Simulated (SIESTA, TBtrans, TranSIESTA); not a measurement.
**2 layers of 2H-MoTe2 between Pb(111) leads, the lead typed as fcc (relaxed at zero bias, lead layers held): electron transport**

A study of how the conductance of 2 layers of 2H-MoTe2 between Pb(111) leads, the lead typed as fcc (relaxed at zero bias, lead layers held) changes with the level of theory. The current runs along the third cell vector; the first and last atoms are layers of the leads.

Method: PBE, numerical atomic orbitals (DZP), PseudoDojo norm-conserving files converted to PSML; other levels are named step by step, in the first sound run; inputs show where later runs differ, in SIESTA 5.4.2, TranSIESTA 5.4.2 and TBtrans 5.4.2.

Most raw output is cut from this account.

## Step 1: Set-up

The cell holds 19 atoms: 13 Pb, 4 Te and 2 Mo. Cell: a = 3.557 Å, b = 3.557 Å, c = 50.989 Å, α = 90.0°, β = 90.0°, γ = 60.0°. Regions: left electrode layer, 3 atoms (3 Pb); scattering region, 13 atoms (7 Pb, 4 Te and 2 Mo); right electrode layer, 3 atoms (3 Pb). The structure's axis is c.

## Step 2: Relaxing the channel

Contact distances set the coupling to the leads, so they are relaxed before any transport step; the lead layers are held so that they stay copies of the electrode cell.

Contents of RELAX.fdf:

```
SystemLabel RELAX
NumberOfAtoms 19
NumberOfSpecies 3
%block ChemicalSpeciesLabel
  1 82 Pb
  2 52 Te
  3 42 Mo
%endblock ChemicalSpeciesLabel
LatticeConstant 1.0 Ang
%block LatticeVectors
  3.556747 0.000000 0.000000
  1.778374 3.080233 0.000000
  0.000000 0.000000 50.988862
%endblock LatticeVectors
AtomicCoordinatesFormat Ang
%block AtomicCoordinatesAndAtomicSpecies
  0.000000 0.000000 1.452036 1
  1.778374 1.026744 4.356108 1
  3.556747 2.053489 7.260180 1
  0.000000 0.000000 10.164251 1
  1.778374 1.026744 13.068323 1
  3.556747 2.053489 15.972395 1
  0.000000 0.000000 18.772395 2
  1.778374 1.026744 20.582395 3
  0.000000 0.000000 22.392395 2
  1.778374 1.026744 25.692395 2
  0.000000 0.000000 27.502395 3
  1.778374 1.026744 29.312395 2
  3.556747 2.053489 32.112395 1
  0.000000 0.000000 35.016467 1
  1.778374 1.026744 37.920539 1
  3.556747 2.053489 40.824611 1
  0.000000 0.000000 43.728683 1
  1.778374 1.026744 46.632754 1
  3.556747 2.053489 49.536826 1
%endblock AtomicCoordinatesAndAtomicSpecies
XC.Functional GGA
XC.Authors PBE
PAO.BasisSize DZP
PAO.EnergyShift 0.01 Ry
PAO.SplitNorm 0.15
Mesh.Cutoff 300 Ry
ElectronicTemperature 800 K
Spin non-polarized
MaxSCFIterations 100
SCF.MustConverge false
SCF.DM.Tolerance 0.0002
SCF.H.Tolerance 0.002 eV
SCF.Mixer.Method Pulay
SCF.Mixer.Weight 0.05
SCF.Mixer.History 10
WriteMullikenPop 1
%block kgrid.MonkhorstPack
  8 0 0 0.0
  0 8 0 0.0
  0 0 2 0.0
%endblock kgrid.MonkhorstPack
Diag.ParallelOverK true
MD.TypeOfRun Broyden
MD.Steps 40
MD.MaxForceTol 0.05 eV/Ang
MD.MaxDispl 0.15 Ang
Geometry.Must.Converge false
WriteForces true
WriteMDXmol true
%block Geometry.Constraints
  atom [1 -- 3]
  atom [17 -- 19]
%endblock Geometry.Constraints
```

Command:

```console
$ OMP_NUM_THREADS=1 mpirun -n 4 siesta RELAX.fdf > relax.out
```

Run time: 20 min. Hardware: 4 MPI ranks of Arm Neoverse V1, shared host; peak memory 1.3 GiB.

The steps of the relaxation:

| step | energy less that of the first step (eV) |
| --- | --- |
| 1 | 0.0000 |
| 2 | -0.0148 |
| 3 | -0.0681 |
| 4 | -0.1013 |
| 5 | -0.0949 |
| 6 | -0.1095 |
| 7 | -0.1097 |
| 8 | -0.1215 |
| 9 | -0.1182 |
| 10 | -0.1282 |
| 11 | -0.1284 |
| 12 | -0.1300 |
| 13 | -0.1311 |

The atoms that moved most (Å):

| atom | dx | dy | dz | length |
| --- | --- | --- | --- | --- |
| Pb13 | 0.000 | 0.000 | 0.211 | 0.211 |
| Pb6 | 0.000 | 0.000 | -0.210 | 0.210 |
| Te9 | 0.000 | 0.000 | 0.098 | 0.098 |
| Te10 | 0.000 | 0.000 | -0.093 | 0.093 |
| Pb14 | 0.000 | 0.000 | 0.091 | 0.091 |
| Mo8 | 0.000 | 0.000 | 0.088 | 0.088 |
| Pb5 | 0.000 | 0.000 | -0.087 | 0.087 |
| Mo11 | 0.000 | 0.000 | -0.083 | 0.083 |

The relaxed structure:

```xyz
19
Lattice="3.5567 0.0000 0.0000 1.7784 3.0802 0.0000 0.0000 0.0000 50.9889" Properties=species:S:1:pos:R:3 pbc="T T T"
Pb    0.0000    0.0000    1.4520
Pb    1.7784    1.0267    4.3561
Pb    3.5567    2.0535    7.2602
Pb    0.0000    0.0000   10.1325
Pb    1.7784    1.0267   12.9814
Pb    3.5567    2.0535   15.7626
Te    0.0000    0.0000   18.8425
Mo    1.7784    1.0267   20.6701
Te    0.0000    0.0000   22.4903
Te    1.7783    1.0267   25.5995
Mo    0.0000    0.0000   27.4190
Te    1.7784    1.0267   29.2468
Pb    3.5567    2.0535   32.3238
Pb    0.0000    0.0000   35.1073
Pb    1.7784    1.0267   37.9575
Pb    3.5567    2.0535   40.8481
Pb    0.0000    0.0000   43.7287
Pb    1.7784    1.0267   46.6328
Pb    3.5567    2.0535   49.5368
```

This step gave:

```yaml
free_energy: -40120.2287 eV
fermi_energy: -3.114 eV
orbitals: 344
largest_force_component_on_a_free_atom: 0.04170 eV/Å
geometry_steps: 14
```

The path lists 13 of the run's 14 geometries; the energy of the last one is missing from the table. From the first geometry to the last the energy changes by -0.132 eV.

## Step 3: The electrode

This step: PBE, numerical atomic orbitals (DZP), PseudoDojo norm-conserving files converted to PSML; periodic bulk run (SIESTA 5.4.2).

System of this step: principal layer of the lead. The cell holds 3 atoms: 3 Pb. Its edges and angles: a = 3.557 Å, b = 3.557 Å, c = 8.712 Å, α = 90.0°, β = 90.0°, γ = 60.0°. The structure's axis is c.

First the electrode alone: a periodic run of one principal layer, saved for the self-energies. Its Fermi level is the reference for all that follows.

Contents of ELEC.fdf:

```
SystemLabel ELEC
NumberOfAtoms 3
NumberOfSpecies 3
%block ChemicalSpeciesLabel
  1 82 Pb
  2 52 Te
  3 42 Mo
%endblock ChemicalSpeciesLabel
LatticeConstant 1.0 Ang
%block LatticeVectors
  3.556747 0.000000 0.000000
  1.778374 3.080233 0.000000
  0.000000 0.000000 8.712216
%endblock LatticeVectors
AtomicCoordinatesFormat Ang
%block AtomicCoordinatesAndAtomicSpecies
  0.000000 0.000000 1.452036 1
  1.778374 1.026744 4.356108 1
  3.556747 2.053489 7.260180 1
%endblock AtomicCoordinatesAndAtomicSpecies
XC.Functional GGA
XC.Authors PBE
PAO.BasisSize DZP
PAO.EnergyShift 0.01 Ry
PAO.SplitNorm 0.15
Mesh.Cutoff 300 Ry
ElectronicTemperature 300 K
Spin non-polarized
MaxSCFIterations 200
SCF.MustConverge true
SCF.DM.Tolerance 0.0001
SCF.H.Tolerance 0.001 eV
SCF.Mixer.Method Pulay
SCF.Mixer.Weight 0.05
SCF.Mixer.History 10
WriteMullikenPop 1
%block kgrid.MonkhorstPack
  8 0 0 0.0
  0 8 0 0.0
  0 0 12 0.0
%endblock kgrid.MonkhorstPack
Diag.ParallelOverK true
TS.HS.Save true
TS.DE.Save true
```

Command:

```console
$ OMP_NUM_THREADS=1 mpirun -n 4 siesta ELEC.fdf > dzp.lead.out
```

It took 8.8 s on 4 MPI ranks; peak memory 0.78 GiB.

This step gave:

```yaml
free_energy: -5743.1873 eV
fermi_energy: -3.184 eV
orbitals: 54
largest_coupling_past_the_next_principal_layer: 0 eV
```

SIESTA lists orbital radii in bohr. The longest on the lead's atoms, 7.64 bohr, is 4.04 Å, so two such orbitals overlap up to 8.09 Å; the nearest atoms of layers two apart are 11.80 Å apart. The projectors of the pseudopotentials let the Hamiltonian reach a little farther than the overlap.

A principal layer may touch only the next one. The stored Hamiltonian has no element past the next layer.

## Step 4: Self-consistent junction, 0 V, case PBE, DZP

This step: PBE, numerical atomic orbitals (DZP), PseudoDojo norm-conserving files converted to PSML; open system by non-equilibrium Green functions (TranSIESTA 5.4.2).

System of this step: 2 layers of 2H-MoTe2 between Pb(111) leads, the lead typed as fcc as built, then relaxed. The cell holds 19 atoms: 13 Pb, 4 Te and 2 Mo. Its edges and angles: a = 3.557 Å, b = 3.557 Å, c = 50.989 Å, α = 90.0°, β = 90.0°, γ = 60.0°. Regions: left electrode layer, 3 atoms (3 Pb); scattering region, 13 atoms (7 Pb, 4 Te and 2 Mo); right electrode layer, 3 atoms (3 Pb). The structure's axis is c.

Now the junction itself. A periodic cycle gives a start, then the density is found from Green functions with open boundaries, summed on a complex contour that starts below the deepest valence shell.

Contents of DEV.fdf:

```
SystemLabel DEV
NumberOfAtoms 19
NumberOfSpecies 3
%block ChemicalSpeciesLabel
  1 82 Pb
  2 52 Te
  3 42 Mo
%endblock ChemicalSpeciesLabel
LatticeConstant 1.0 Ang
%block LatticeVectors
  3.556747 0.000000 0.000000
  1.778374 3.080233 0.000000
  0.000000 0.000000 50.988862
%endblock LatticeVectors
AtomicCoordinatesFormat Ang
%block AtomicCoordinatesAndAtomicSpecies
  0.000000 0.000000 1.452036 1
  1.778374 1.026744 4.356108 1
  3.556747 2.053489 7.260180 1
  -0.000000 0.000001 10.132516 1
  1.778373 1.026744 12.981368 1
  3.556746 2.053487 15.762594 1
  0.000013 -0.000008 18.842474 2
  1.778365 1.026726 20.670051 3
  0.000000 -0.000015 22.490302 2
  1.778342 1.026725 25.599525 2
  0.000011 0.000007 27.419048 3
  1.778369 1.026742 29.246797 2
  3.556748 2.053489 32.323790 1
  0.000001 0.000000 35.107317 1
  1.778374 1.026744 37.957495 1
  3.556748 2.053489 40.848150 1
  0.000000 0.000000 43.728683 1
  1.778374 1.026744 46.632754 1
  3.556747 2.053489 49.536826 1
%endblock AtomicCoordinatesAndAtomicSpecies
XC.Functional GGA
XC.Authors PBE
PAO.BasisSize DZP
PAO.EnergyShift 0.01 Ry
PAO.SplitNorm 0.15
Mesh.Cutoff 300 Ry
ElectronicTemperature 300 K
Spin non-polarized
MaxSCFIterations 200
SCF.MustConverge true
SCF.DM.Tolerance 0.002
SCF.H.Tolerance 0.03 eV
TS.SCF.DM.Tolerance 0.0001
TS.SCF.H.Tolerance 2.205e-04 Ry
SCF.Mixer.Method Pulay
SCF.Mixer.Weight 0.05
SCF.Mixer.History 10
WriteMullikenPop 1
%block kgrid.MonkhorstPack
  8 0 0 0.0
  0 8 0 0.0
  0 0 2 0.0
%endblock kgrid.MonkhorstPack
%block TS.Elecs
  Left
  Right
%endblock TS.Elecs
%block TS.Elec.Left
  HS ELEC.TSHS
  DM-init bulk
  chemical-potential Left
  semi-inf-direction -A3
  electrode-position 1
  bulk true
  Eta 0.0001 eV
  Out-of-core true
  tbt.Out-of-core false
%endblock TS.Elec.Left
%block TS.Elec.Right
  HS ELEC.TSHS
  DM-init bulk
  chemical-potential Right
  semi-inf-direction +A3
  electrode-position end -1
  bulk true
  Eta 0.0001 eV
  Out-of-core true
  tbt.Out-of-core false
%endblock TS.Elec.Right
%block TS.ChemPots
  Left
  Right
%endblock TS.ChemPots
%block TS.ChemPot.Left
  mu V/2
  contour.eq
    begin
      C-Left
      T-Left
    end
%endblock TS.ChemPot.Left
%block TS.Contour.C-Left
  part circle
  from -80.0 eV + V/2 to -10 kT + V/2
  points 40
  method g-legendre
%endblock TS.Contour.C-Left
%block TS.Contour.T-Left
  part tail
  from prev to inf
  points 10
  method g-fermi
%endblock TS.Contour.T-Left
%block TS.ChemPot.Right
  mu -V/2
  contour.eq
    begin
      C-Right
      T-Right
    end
%endblock TS.ChemPot.Right
%block TS.Contour.C-Right
  part circle
  from -80.0 eV - V/2 to -10 kT - V/2
  points 40
  method g-legendre
%endblock TS.Contour.C-Right
%block TS.Contour.T-Right
  part tail
  from prev to inf
  points 10
  method g-fermi
%endblock TS.Contour.T-Right
TS.Elecs.Neglect.Principal true
TS.Contours.Eq.Pole 2.5 eV
%block TS.Contours.nEq
  neq
%endblock TS.Contours.nEq
%block TS.Contour.nEq.neq
  part line
  from -|V|/2 - 5 kT to |V|/2 + 5 kT
  delta 0.02 eV
  method mid-rule
%endblock TS.Contour.nEq.neq
Diag.ParallelOverK true
SaveElectrostaticPotential true
DM.UseSaveDM true
SolutionMethod transiesta
TS.Voltage 0 eV
TS.SCF.dQ.Converge false
TS.Contours.nEq.Eta 0.005 eV
```

Command:

```console
$ OMP_NUM_THREADS=1 mpirun -n 4 siesta DEV.fdf > dzp.scf0.out
```

It took 9.7 min on 4 MPI ranks; peak memory 1.2 GiB.

Numbers from this step:

```
orbitals                         : 344
excess charge of the open region : 0.00578 e
```

The open region is not held to a fixed charge; it ends 0.0058 electron over neutrality, which is small.

## Step 5: T(E) at 0 V, case PBE, DZP

This step: PBE, numerical atomic orbitals (DZP), PseudoDojo norm-conserving files converted to PSML; open system by non-equilibrium Green functions (TBtrans 5.4.2).

T(E) comes from the Green function of the saved Hamiltonian with both leads attached, energy by energy.

Contents of TBT.fdf:

```
TS.Voltage 0 eV
%block TBT.k
  14 0 0 0.0
  0 14 0 0.0
  0 0 1 0.0
%endblock TBT.k
%block TBT.Contour.line
  from -1.02 eV to 1.02 eV
  delta 0.04 eV
  method mid-rule
%endblock TBT.Contour.line
TBT.T.Bulk true
TBT.DOS.Gf true
TBT.T.Eig 0
TBT.Elecs.Eta 0.0001 eV
%include DEV.fdf
```

Command:

```console
$ OMP_NUM_THREADS=1 mpirun -n 4 tbtrans TBT.fdf > dzp.tbt0.out
```

Wall time 31 s (4 MPI ranks); peak memory 0.18 GiB.

Numbers from this step:

* transmission at the Fermi level: 0.02195
* open channels of the lead: 1.229
* conductance: 0.02312 G₀
* conductance per area: 1.64e13 S/m²
* thermopower: -37.58 μV/K

One spin. Transmission against energy, zero at the Fermi level:

| energy (eV) | transmission |
| --- | --- |
| -1.000 | 0.0860 |
| -0.920 | 0.0270 |
| -0.880 | 0.0653 |
| -0.800 | 0.0471 |
| -0.720 | 0.0419 |
| -0.640 | 0.0195 |
| -0.600 | 0.0111 |
| -0.520 | 0.00813 |
| -0.440 | 0.00770 |
| -0.360 | 0.00791 |
| -0.320 | 0.00835 |
| -0.240 | 0.0100 |
| -0.160 | 0.0123 |
| -0.120 | 0.0139 |
| -0.040 | 0.0185 |
| 0.000 | 0.0220 |
| 0.040 | 0.0271 |
| 0.120 | 0.0437 |
| 0.160 | 0.0576 |
| 0.240 | 0.116 |
| 0.320 | 0.212 |
| 0.360 | 0.237 |
| 0.440 | 0.337 |
| 0.520 | 0.521 |
| 0.600 | 0.512 |
| 0.640 | 0.603 |
| 0.720 | 0.593 |
| 0.800 | 0.623 |
| 0.880 | 0.622 |
| 0.920 | 0.539 |
| 1.000 | 0.551 |

At the mean Fermi level; k in fractions of b1, b2. Transmission by k, the first 40 of 100 rows:

| k1 | k2 | weight | t |
| --- | --- | --- | --- |
| -0.4286 | -3.97e-17 | 0.0102 | 0.005103 |
| -0.3571 | -4.71e-18 | 0.0102 | 0.004881 |
| -0.2857 | -3.45e-18 | 0.0102 | 0.01729 |
| -0.2143 | -1.99e-17 | 0.0102 | 0.01866 |
| -0.1429 | -1.73e-18 | 0.0102 | 0.007461 |
| -0.07143 | -8.63e-19 | 0.0102 | 0.002461 |
| 0 | 0 | 0.005102 | 6.61e-4 |
| 0.5 | 3.29e-17 | 0.005102 | 3.49e-12 |
| -0.4286 | 0.07143 | 0.0102 | 0.002358 |
| -0.3571 | 0.07143 | 0.0102 | 0.01363 |
| -0.2857 | 0.07143 | 0.0102 | 0.02731 |
| -0.2143 | 0.07143 | 0.0102 | 0.004783 |
| -0.1429 | 0.07143 | 0.0102 | 0.01345 |
| -0.07143 | 0.07143 | 0.0102 | 0.006838 |
| 0 | 0.07143 | 0.0102 | 0.002461 |
| 0.07143 | 0.07143 | 0.0102 | 0.002462 |
| 0.1429 | 0.07143 | 0.0102 | 0.00684 |
| 0.2143 | 0.07143 | 0.0102 | 0.01346 |
| 0.2857 | 0.07143 | 0.0102 | 0.004784 |
| 0.3571 | 0.07143 | 0.0102 | 0.02733 |
| 0.4286 | 0.07143 | 0.0102 | 0.01363 |
| 0.5 | 0.07143 | 0.0102 | 0.002359 |
| -0.4286 | 0.1429 | 0.0102 | 5.12e-11 |
| -0.3571 | 0.1429 | 0.0102 | 0.01598 |
| -0.2857 | 0.1429 | 0.0102 | 0.08332 |
| -0.2143 | 0.1429 | 0.0102 | 0.07072 |
| -0.1429 | 0.1429 | 0.0102 | 0.03301 |
| -0.07143 | 0.1429 | 0.0102 | 0.01345 |
| 0 | 0.1429 | 0.0102 | 0.007461 |
| 0.07143 | 0.1429 | 0.0102 | 0.00684 |
| 0.1429 | 0.1429 | 0.0102 | 0.007463 |
| 0.2143 | 0.1429 | 0.0102 | 0.01346 |
| 0.2857 | 0.1429 | 0.0102 | 0.03303 |
| 0.3571 | 0.1429 | 0.0102 | 0.07076 |
| 0.4286 | 0.1429 | 0.0102 | 0.08336 |
| 0.5 | 0.1429 | 0.0102 | 0.01599 |
| -0.4286 | 0.2143 | 0.0102 | 0.009663 |
| -0.3571 | 0.2143 | 0.0102 | 0.009663 |
| -0.2857 | 0.2143 | 0.0102 | 0.003106 |
| -0.2143 | 0.2143 | 0.0102 | 0.07779 |

Mulliken DOS an atom, one spin over height of the atomic layer and energy from the Fermi level.

Ten even steps from '_' (0.01 states/eV) to '@' (1.60 states/eV), each cell a mean:
```
........**....**..........
........@@....@@..........
....::..@@....@@..::......
........**....**..........
....::..**....**..::......
....::..##....##..::......
....::__++____++__::......
....::__==____==__::......
....::__..____..__::......
......__..____..__........
......____________........
......____________........
......____________........
......____________........
......____________........
......____________........
......____________........
......____________........
..::..__..____..__..::::..
......__..____..__........
......__..____..__........
........++____++..........
```
Columns: height of the atomic layer (Å) from 10.1 to 40.8 (not evenly spaced); rows upwards: energy from the Fermi level (eV) from -1 to 1.

One spin. Table of open channels of the lead by energy, zero at the Fermi level:

| energy (eV) | open channels of the lead |
| --- | --- |
| -1.000 | 1.05 |
| -0.960 | 1.05 |
| -0.880 | 1.05 |
| -0.840 | 1.05 |
| -0.800 | 1.05 |
| -0.720 | 1.14 |
| -0.680 | 1.20 |
| -0.640 | 1.23 |
| -0.560 | 1.29 |
| -0.520 | 1.29 |
| -0.440 | 1.26 |
| -0.400 | 1.26 |
| -0.360 | 1.26 |
| -0.280 | 1.11 |
| -0.240 | 1.17 |
| -0.200 | 1.17 |
| -0.120 | 1.23 |
| -0.080 | 1.23 |
| -0.040 | 1.23 |
| 0.000 | 1.23 |
| 0.040 | 1.29 |
| 0.080 | 1.29 |
| 0.120 | 1.26 |
| 0.200 | 1.26 |
| 0.240 | 1.26 |
| 0.280 | 1.26 |
| 0.360 | 1.35 |
| 0.400 | 1.35 |
| 0.440 | 1.38 |
| 0.520 | 1.44 |
| 0.560 | 1.44 |
| 0.640 | 1.38 |
| 0.680 | 1.32 |
| 0.720 | 1.32 |
| 0.800 | 1.41 |
| 0.840 | 1.41 |
| 0.880 | 1.47 |
| 0.960 | 1.54 |
| 1.000 | 1.54 |

One spin; device region. The density of states, device by energy, zero at the Fermi level; read off at these points:

| energy (eV) | density of states, device (states/eV) |
| --- | --- |
| -1.000 | 6.90 |
| -0.920 | 1.96 |
| -0.800 | 2.28 |
| -0.720 | 3.75 |
| -0.600 | 2.12 |
| -0.520 | 2.13 |
| -0.440 | 2.08 |
| -0.320 | 2.15 |
| -0.240 | 1.91 |
| -0.160 | 1.94 |
| -0.040 | 2.06 |
| 0.000 | 2.10 |
| 0.040 | 2.26 |
| 0.160 | 2.40 |
| 0.240 | 2.86 |
| 0.320 | 3.26 |
| 0.360 | 5.79 |
| 0.440 | 5.48 |
| 0.520 | 6.60 |
| 0.600 | 4.19 |
| 0.640 | 6.68 |
| 0.720 | 4.75 |
| 0.800 | 6.66 |
| 0.840 | 7.44 |
| 0.920 | 5.36 |
| 1.000 | 4.80 |

The conductance is 0.0231 G0. The thermopower is negative, since T(E) rises through the Fermi level. By hand: With G0 = 2e²/h = 77.48 µS, G = 0.0231 × 77.48 µS = 1.79 µS, a resistance of 558 kΩ a cell. Mott's formula S = −(π²k²T/3e) d ln T/dE has the factor 7.33 µV/K × eV at 300 K; T(−0.05 eV) = 0.01789 and T(+0.05 eV) = 0.02884 give a slope of 4.77 per eV and S ≈ -35.0 µV/K, against -37.6 from the full integral. Per area that is a resistance of 0.0612 Ω µm². The largest transmission lies at k = (0.43, 0.14), 0.083.

## Step 6: The junction at zero bias, case periodic cell

This step: PBE, numerical atomic orbitals (DZP), PseudoDojo norm-conserving files converted to PSML; periodic run of the junction (SIESTA 5.4.2).

Changed here: periodic cell. A periodic run needs no contour and no self-energies in its cycle; at zero bias it agrees with the open one where the leads screen well.

Edit DEV.fdf of step 4 so:

```diff
@@ -46,6 +46,4 @@
 SCF.MustConverge true
-SCF.DM.Tolerance 0.002
-SCF.H.Tolerance 0.03 eV
-TS.SCF.DM.Tolerance 0.0001
-TS.SCF.H.Tolerance 2.205e-04 Ry
+SCF.DM.Tolerance 0.0001
+SCF.H.Tolerance 0.001 eV
 SCF.Mixer.Method Pulay
@@ -143,5 +141,3 @@
 DM.UseSaveDM true
-SolutionMethod transiesta
-TS.Voltage 0 eV
-TS.SCF.dQ.Converge false
-TS.Contours.nEq.Eta 0.005 eV
+SolutionMethod diagon
+TS.HS.Save true
```

Command:

```console
$ OMP_NUM_THREADS=1 mpirun -n 4 siesta DEV.fdf > periodic.scf0.out
```

The job ended after 2.4 min (4 MPI ranks; peak memory 1.2 GiB).

Counted from each run's Fermi level, the end layer's on-site energies lie 0.010 eV from those of the bulk electrode, a small step on average.

## Step 7: Transmission at zero bias, case periodic cell

This step: PBE, numerical atomic orbitals (DZP), PseudoDojo norm-conserving files converted to PSML; Hamiltonian of the periodic cell between leads' self-energies (TBtrans 5.4.2).

Edit TBT.fdf of step 5 so:

```diff
@@ -1,2 +1,3 @@
 TS.Voltage 0 eV
+TBT.HS DEV.TSHS
 %block TBT.k
```

Command:

```console
$ OMP_NUM_THREADS=1 mpirun -n 4 tbtrans TBT.fdf > periodic.tbt0.out
```

It took 31 s on 4 MPI ranks; peak memory 0.2 GiB.

One spin. The transmission by energy, zero at the Fermi level:

energy (eV), transmission and a bar:
```
   -1.000      0.030 #
   -0.920      0.022 #
   -0.800      0.039 #
   -0.720      0.049 ##
   -0.600      0.013 
   -0.520      0.008 
   -0.440      0.008 
   -0.320      0.008 
   -0.240      0.010 
   -0.160      0.012 
   -0.040      0.017 
    0.000      0.020 #
    0.040      0.025 #
    0.160      0.052 ##
    0.240      0.101 ####
    0.320      0.199 #########
    0.440      0.320 ###############
    0.520      0.476 ######################
    0.600      0.505 ########################
    0.720      0.586 ############################
    0.800      0.638 ##############################
    0.920      0.563 ##########################
    1.000      0.553 ##########################
```

The conductance is 0.0214 G0, 7.4 % under that of the case PBE, DZP. The thermopower is negative, since T(E) rises through the Fermi level. Per area that is a resistance of 0.0661 Ω µm².

## Step 8: The junction at zero bias, case basis TZP

This step: PBE, numerical atomic orbitals (TZP), PseudoDojo norm-conserving files converted to PSML; open system by non-equilibrium Green functions (TranSIESTA 5.4.2).

Changed here: basis TZP. A smaller basis is cheaper as a rule and a larger one more complete; the conductance shows what that is worth. The electrode was run again at this level first.

Edit DEV.fdf of step 6 so:

```diff
@@ -38,3 +38,3 @@
 XC.Authors PBE
-PAO.BasisSize DZP
+PAO.BasisSize TZP
 PAO.EnergyShift 0.01 Ry
@@ -46,4 +46,6 @@
 SCF.MustConverge true
-SCF.DM.Tolerance 0.0001
-SCF.H.Tolerance 0.001 eV
+SCF.DM.Tolerance 0.002
+SCF.H.Tolerance 0.03 eV
+TS.SCF.DM.Tolerance 0.0001
+TS.SCF.H.Tolerance 2.205e-04 Ry
 SCF.Mixer.Method Pulay
@@ -141,3 +143,5 @@
 DM.UseSaveDM true
-SolutionMethod diagon
-TS.HS.Save true
+SolutionMethod transiesta
+TS.Voltage 0 eV
+TS.SCF.dQ.Converge false
+TS.Contours.nEq.Eta 0.005 eV
```

Command:

```console
$ OMP_NUM_THREADS=1 mpirun -n 4 siesta DEV.fdf > tzp.scf0.out
```

Elapsed: 7.4 min, on 4 MPI ranks; peak memory 1.4 GiB.

The open region is not held to a fixed charge; it ends 0.0051 electron over neutrality, which is small.

(Part 1 of 2 ends here.)

[Logs are printed without paths, hosts, clocks, repeated set-up lines and the standing remarks that a program may print on its own settings, such as how far it seeks lower states.]

[Hosts, paths, dates, database ids (printed as entryN), source tags and the programs' standing remarks are cut or masked in the printed files.]
